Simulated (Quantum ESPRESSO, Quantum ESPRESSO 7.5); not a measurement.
**arsenene, 1 layer, stepped through biaxial strain**

Wanted: a table for arsenene, 1 layer against biaxial strain, and what can be fitted to it.

Calculated with Quantum ESPRESSO 7.5; plane-wave DFT, PBE, GBRV ultrasoft pseudopotentials.

### 1. The structure

The cell holds 2 atoms: 2 As. Cell: a = 3.610 Å, b = 3.610 Å, c = 16.400 Å, α = 90.0°, β = 90.0°, γ = 120.0°. It derives from As. Vacuum lies along c.

Set-up: Cell and atoms are first relaxed; each strained cell is then held and the atoms relax in it. A periodic run with 15 Å of vacuum in the starting cell gives the vacuum levels, and bands follow along a path. The bands are repeated with spin-orbit coupling and fully relativistic files.

Members -2, -1, 0, 1 and 2 took the same steps and show in the table alone.

### 2. Relaxing cell and ions of the reference

What the set-up leaves free in this member is relaxed.

File ref.relax.in:

```
&control
  prefix = 'ref.relax'
  outdir = './out'
  pseudo_dir = './pseudo'
  nstep = 80
  forc_conv_thr = 0.0004
  calculation = 'vc-relax'
  etot_conv_thr = 1e-06
/
&system
  ibrav = 0
  nat = 2
  ntyp = 1
  ecutwfc = 50
  ecutrho = 250
  occupations = 'smearing'
  smearing = 'fd'
  degauss = 0.004
/
&electrons
  conv_thr = 1e-09
  mixing_beta = 0.4
  electron_maxstep = 120
  mixing_mode = 'plain'
/
&ions
/
&cell
  cell_dofree = '2Dxy'
  press_conv_thr = 0.3
/
ATOMIC_SPECIES
  As  74.9216  as_pbe_v1.uspp.F.UPF
CELL_PARAMETERS angstrom
  3.61000000000000 0.00000000000000 0.00000000000000
  -1.80500000000000 3.12635170766182 0.00000000000000
  0.00000000000000 0.00000000000000 16.40000000000000
ATOMIC_POSITIONS crystal
  As  0.666666666700 0.333333333300 0.457317073171
  As  0.333333333300 0.666666666700 0.542682926829
K_POINTS automatic
  12 12 1 0 0 0
```

The run is started by

```bash
$ OMP_NUM_THREADS=1 mpirun -n 4 pw.x -nk 4 -in ref.relax.in > ref.relax.out
```

What it wrote:

```text
Program PWSCF v.7.5 starts
[citation notice left out]

     Parallel version (MPI & OpenMP), running on       4 processor cores
     Number of MPI processes:                 4
     Threads/MPI process:                     1

     MPI processes distributed on     1 nodes
[...]
Current dimensions of program PWSCF are:
     Max number of different atomic species (ntypx) = 10
     Max number of k-points (npk) =  40000
     Max angular momentum in pseudopotentials (lmaxx) =  4
     Message from routine setup:
     using ibrav=0 with symmetry is DISCOURAGED, use correct ibrav instead

     K-points division:     npool     =       4
     Subspace diagonalization in iterative solution of the eigenvalue problem:
     a serial algorithm will be used

     G-vector sticks info
     --------------------
     sticks:   dense  smooth     PW     G-vecs:    dense   smooth      PW
     Sum         805     649    199                83339    59791    9633

     Using Slab Decomposition

     bravais-lattice index     =            0
     lattice parameter (alat)  =       6.8219  a.u.
     unit-cell volume          =    1249.0663 (a.u.)^3
     number of atoms/cell      =            2
     number of atomic types    =            1
     number of electrons       =        10.00
     number of Kohn-Sham states=            9
     kinetic-energy cutoff     =      50.0000  Ry
     charge density cutoff     =     250.0000  Ry
     scf convergence threshold =      1.0E-09
     mixing beta               =       0.4000
     number of iterations used =            8  plain     mixing
     energy convergence thresh.=      1.0E-06
     force convergence thresh. =      4.0E-04
     press convergence thresh. =      3.0E-01
     Exchange-correlation= SLA  PW   PBE  PBE
                           (   1   4   3   4   0   0   0)
     nstep                     =           80

     celldm(1)=   6.821911  celldm(2)=   0.000000  celldm(3)=   0.000000
     celldm(4)=   0.000000  celldm(5)=   0.000000  celldm(6)=   0.000000

     crystal axes: (cart. coord. in units of alat)
               a(1) = (   1.000000   0.000000   0.000000 )
               a(2) = (  -0.500000   0.866025   0.000000 )
               a(3) = (   0.000000   0.000000   4.542936 )

     reciprocal axes: (cart. coord. in units 2 pi/alat)
               b(1) = (  1.000000  0.577350 -0.000000 )
               b(2) = (  0.000000  1.154701  0.000000 )
               b(3) = (  0.000000 -0.000000  0.220122 )

     PseudoPot. # 1 for As read from file:
     ./pseudo/as_pbe_v1.uspp.F.UPF
     Pseudo is Ultrasoft + core correction, Zval =  5.0
     Generated by new atomic code, or converted to UPF format
     Using radial grid of  875 points,  6 beta functions with:
                l(1) =   0
                l(2) =   0
                l(3) =   1
                l(4) =   1
                l(5) =   2
                l(6) =   2
     Q(r) pseudized with  8 coefficients,  rinner =    1.300   1.300   1.300
                                                       1.300   1.300

     atomic species   valence    mass     pseudopotential
     As                5.00    74.92160     As( 1.00)

     12 Sym. Ops., with inversion, found

   Cartesian axes

     site n.     atom                  positions (alat units)
         1        As     tau(   1) = (   0.5000000   0.2886751   2.0775623  )
         2        As     tau(   2) = (  -0.0000000   0.5773503   2.4653740  )

     number of k points=    19  Fermi-Dirac smearing, width (Ry)=  0.0040
                       cart. coord. in units 2pi/alat
        k(    1) = (   0.0000000   0.0000000   0.0000000), wk =   0.0138889
        k(    2) = (   0.0000000   0.0962250   0.0000000), wk =   0.0833333
        k(    3) = (   0.0000000   0.1924501   0.0000000), wk =   0.0833333
        k(    4) = (   0.0000000   0.2886751   0.0000000), wk =   0.0833333
        k(    5) = (   0.0000000   0.3849002   0.0000000), wk =   0.0833333
        k(    6) = (   0.0000000   0.4811252   0.0000000), wk =   0.0833333
        k(    7) = (   0.0000000  -0.5773503   0.0000000), wk =   0.0416667
        k(    8) = (   0.0833333   0.1443376   0.0000000), wk =   0.0833333
        k(    9) = (   0.0833333   0.2405626   0.0000000), wk =   0.1666667
        k(   10) = (   0.0833333   0.3367877   0.0000000), wk =   0.1666667
[...]
k(   19) = (   0.3333333   0.5773503   0.0000000), wk =   0.0277778

     Dense  grid:    83339 G-vectors     FFT dimensions: (  36,  36, 160)

     Smooth grid:    59791 G-vectors     FFT dimensions: (  32,  32, 144)

     Estimated max dynamical RAM per process >     125.87 MB

     Estimated total dynamical RAM >     442.43 MB

     Initial potential from superposition of free atoms

     starting charge       9.9995, renormalised to      10.0000

     negative rho (up, down):  7.801E-05 0.000E+00
     Starting wfcs are    8 randomized atomic wfcs +    1 random wfcs

     total cpu time spent up to now is        0.7 secs

     per-process dynamical memory:    53.7 Mb

     Self-consistent Calculation

     iteration #  1     ecut=    50.00 Ry     beta= 0.40
     Davidson diagonalization with overlap
     ethr =  1.00E-02,  avg # of iterations =  5.0

     Threshold (ethr) on eigenvalues was too large:
     Diagonalizing with lowered threshold

     Davidson diagonalization with overlap
     ethr =  2.14E-04,  avg # of iterations =  3.7

     negative rho (up, down):  1.434E-05 0.000E+00

     total cpu time spent up to now is        2.1 secs

     total energy              =     -80.54340826 Ry
     estimated scf accuracy    <       0.02090025 Ry

     iteration #  2     ecut=    50.00 Ry     beta= 0.40
[...]
negative rho (up, down):  3.359E-05 0.000E+00

[...]
total energy              =     -80.54291013 Ry
     estimated scf accuracy    <       0.00614395 Ry

     iteration #  3     ecut=    50.00 Ry     beta= 0.40
[...]
negative rho (up, down):  4.783E-05 0.000E+00

[...]
total energy              =     -80.54336476 Ry
     estimated scf accuracy    <       0.00014733 Ry

     iteration #  4     ecut=    50.00 Ry     beta= 0.40
[...]
c_bands:  1 eigenvalues not converged
[...]
negative rho (up, down):  5.903E-05 0.000E+00

[...]
total energy              =     -80.54349029 Ry
     estimated scf accuracy    <       0.00001195 Ry

     iteration #  5     ecut=    50.00 Ry     beta= 0.40
[...]
ATOMIC_POSITIONS (crystal)
As               0.6666666667        0.3333333333        0.4573984578
As               0.3333333333        0.6666666667        0.5426015422
End final coordinates

[...]
Final scf calculation at the relaxed structure.
     The G-vectors are recalculated for the final unit cell
     Results may differ from those at the preceding step.

     G-vector sticks info
     --------------------
     sticks:   dense  smooth     PW     G-vecs:    dense   smooth      PW
     Sum         805     649    199                83339    59791    9633

     Using Slab Decomposition

     bravais-lattice index     =            0
     lattice parameter (alat)  =       6.8219  a.u.
     unit-cell volume          =    1249.1768 (a.u.)^3
     number of atoms/cell      =            2
     number of atomic types    =            1
     number of electrons       =        10.00
     number of Kohn-Sham states=            9
     kinetic-energy cutoff     =      50.0000  Ry
     charge density cutoff     =     250.0000  Ry
     scf convergence threshold =      1.5E-11
     mixing beta               =       0.4000
     number of iterations used =            8  plain     mixing
     press convergence thresh. =      3.0E-01
     Exchange-correlation= SLA  PW   PBE  PBE
                           (   1   4   3   4   0   0   0)

     celldm(1)=   6.821911  celldm(2)=   0.000000  celldm(3)=   0.000000
     celldm(4)=   0.000000  celldm(5)=   0.000000  celldm(6)=   0.000000

     crystal axes: (cart. coord. in units of alat)
               a(1) = (   1.000044  -0.000000   0.000000 )
               a(2) = (  -0.500022   0.866064   0.000000 )
               a(3) = (   0.000000   0.000000   4.542936 )

     reciprocal axes: (cart. coord. in units 2 pi/alat)
               b(1) = (  0.999956  0.577325 -0.000000 )
               b(2) = (  0.000000  1.154649 -0.000000 )
               b(3) = ( -0.000000 -0.000000  0.220122 )

     PseudoPot. # 1 for As read from file:
     ./pseudo/as_pbe_v1.uspp.F.UPF
     Pseudo is Ultrasoft + core correction, Zval =  5.0
     Generated by new atomic code, or converted to UPF format
     Using radial grid of  875 points,  6 beta functions with:
                l(1) =   0
                l(2) =   0
                l(3) =   1
                l(4) =   1
                l(5) =   2
                l(6) =   2
     Q(r) pseudized with  8 coefficients,  rinner =    1.300   1.300   1.300
                                                       1.300   1.300

     atomic species   valence    mass     pseudopotential
     As                5.00    74.92160     As( 1.00)

     12 Sym. Ops., with inversion, found

   Cartesian axes

     site n.     atom                  positions (alat units)
         1        As     tau(   1) = (   0.5000221   0.2886879   2.0779321  )
         2        As     tau(   2) = (  -0.0000000   0.5773758   2.4650042  )

     number of k points=    19  Fermi-Dirac smearing, width (Ry)=  0.0040
                       cart. coord. in units 2pi/alat
        k(    1) = (   0.0000000   0.0000000   0.0000000), wk =   0.0138889
        k(    2) = (   0.0000000   0.0962208   0.0000000), wk =   0.0833333
        k(    3) = (   0.0000000   0.1924416   0.0000000), wk =   0.0833333
        k(    4) = (   0.0000000   0.2886624   0.0000000), wk =   0.0833333
        k(    5) = (   0.0000000   0.3848832   0.0000000), wk =   0.0833333
        k(    6) = (   0.0000000   0.4811039   0.0000000), wk =   0.0833333
        k(    7) = (  -0.0000000  -0.5773247   0.0000000), wk =   0.0416667
        k(    8) = (   0.0833296   0.1443312   0.0000000), wk =   0.0833333
        k(    9) = (   0.0833296   0.2405520   0.0000000), wk =   0.1666667
        k(   10) = (   0.0833296   0.3367728   0.0000000), wk =   0.1666667
[...]
k(   19) = (   0.3333186   0.5773247   0.0000000), wk =   0.0277778

     Dense  grid:    83339 G-vectors     FFT dimensions: (  36,  36, 160)

     Smooth grid:    59791 G-vectors     FFT dimensions: (  32,  32, 144)

     Estimated max dynamical RAM per process >     126.50 MB

     Estimated total dynamical RAM >     444.97 MB

     Initial potential from superposition of free atoms

     starting charge       9.9995, renormalised to      10.0000

     negative rho (up, down):  7.804E-05 0.000E+00
     Starting wfcs are    8 randomized atomic wfcs +    1 random wfcs

     total cpu time spent up to now is       21.6 secs

     per-process dynamical memory:    54.4 Mb

     Self-consistent Calculation

     iteration #  1     ecut=    50.00 Ry     beta= 0.40
     Davidson diagonalization with overlap
     c_bands:  1 eigenvalues not converged
     c_bands:  1 eigenvalues not converged
     c_bands:  1 eigenvalues not converged
     c_bands:  1 eigenvalues not converged
     ethr =  1.00E-06,  avg # of iterations = 18.2

     negative rho (up, down):  1.426E-05 0.000E+00

     total cpu time spent up to now is       23.7 secs

     total energy              =     -80.54393610 Ry
     estimated scf accuracy    <       0.02082049 Ry

[...]
iteration # 10     ecut=    50.00 Ry     beta= 0.40
[...]
negative rho (up, down):  7.766E-05 0.000E+00

[...]
End of self-consistent calculation

          k = 0.0000 0.0000 0.0000 (  7515 PWs)   bands (ev):

   -16.0132  -9.7505  -3.1156  -2.5693  -2.5693  -0.6316   0.9228   0.9228
     2.3265

          k = 0.0000 0.0962 0.0000 (  7495 PWs)   bands (ev):

   -15.9216  -9.7392  -3.4582  -3.0721  -2.7747  -0.0100   0.8104   1.1315
     2.4588

          k = 0.0000 0.1924 0.0000 (  7467 PWs)   bands (ev):

   -15.6496  -9.7522  -4.7679  -3.2300  -2.9800  -0.3163   1.4890   1.5411
     2.7367

          k = 0.0000 0.2887 0.0000 (  7463 PWs)   bands (ev):

   -15.2073  -9.9454  -5.7614  -3.7117  -2.9930  -0.8392   1.7326   1.8379
     3.1270

          k = 0.0000 0.3849 0.0000 (  7437 PWs)   bands (ev):

   -14.6209 -10.4871  -6.1697  -4.1025  -3.3300  -0.9508   1.2697   1.9396
     3.7952

          k = 0.0000 0.4811 0.0000 (  7460 PWs)   bands (ev):

   -13.9735 -11.2405  -6.0970  -4.3513  -3.8553  -0.7451   0.7767   1.9383
     3.8680

[...]
the Fermi energy is    -1.7917 ev

!    total energy              =     -80.54350188 Ry
     estimated scf accuracy    <          1.9E-12 Ry
     smearing contrib. (-TS)   =      -0.00000000 Ry
     internal energy E=F+TS    =     -80.54350188 Ry

     The total energy is F=E-TS. E is the sum of the following terms:
     one-electron contribution =     -98.27280886 Ry
     hartree contribution      =      51.09544630 Ry
     xc contribution           =     -62.99939262 Ry
     ewald contribution        =      29.63325330 Ry

     convergence has been achieved in  10 iterations

     negative rho (up, down):  7.766E-05 0.000E+00

     Forces acting on atoms (cartesian axes, Ry/au):

     atom    1 type  1   force =     0.00000000    0.00000000   -0.00000558
     atom    2 type  1   force =     0.00000000    0.00000000    0.00000558

     Total force =     0.000008     Total SCF correction =     0.000001
     SCF correction compared to forces is large: reduce conv_thr to get better values

     Computing stress (Cartesian axis) and pressure

     negative rho (up, down):  7.766E-05 0.000E+00
          total   stress  (Ry/bohr**3)                   (kbar)     P=        0.08
   0.00000114  -0.00000000   0.00000000            0.17       -0.00        0.00
  -0.00000000   0.00000114   0.00000000           -0.00        0.17        0.00
   0.00000000   0.00000000  -0.00000056            0.00        0.00       -0.08

[...]
=------------------------------------------------------------------------------=
   JOB DONE.
=------------------------------------------------------------------------------=
```

Run time: 32 s. Hardware: 4 MPI ranks of Arm Neoverse V1, shared host; peak memory 0.57 GiB; 2.1 min of CPU time.

Little changed from the start: no atom moved by 0.005 Å and no cell edge by 0.1 %.

 The last row is no step: it is a fresh SCF in the final cell with a new plane-wave basis, -0 meV from the row before.

Numbers from this step:

| Item | Value |
| --- | --- |
| free energy | -1095.8502 eV |
| Fermi energy | -1.792 eV |

(Part 1 of 6 ends here.)

[Logs are printed without paths, hosts, clocks, repeated set-up lines and the standing remarks that a program may print on its own settings, such as how far it seeks lower states.]

[Hosts, paths, dates, database ids (printed as entryN), source tags and the programs' standing remarks are cut or masked in the printed files.]

[Maps of the electrostatic potential energy from the unnamed code leave out the sawtooth potential of an applied field or a dipole correction, so their vacuum need not be flat; planar profiles and work functions include it.]
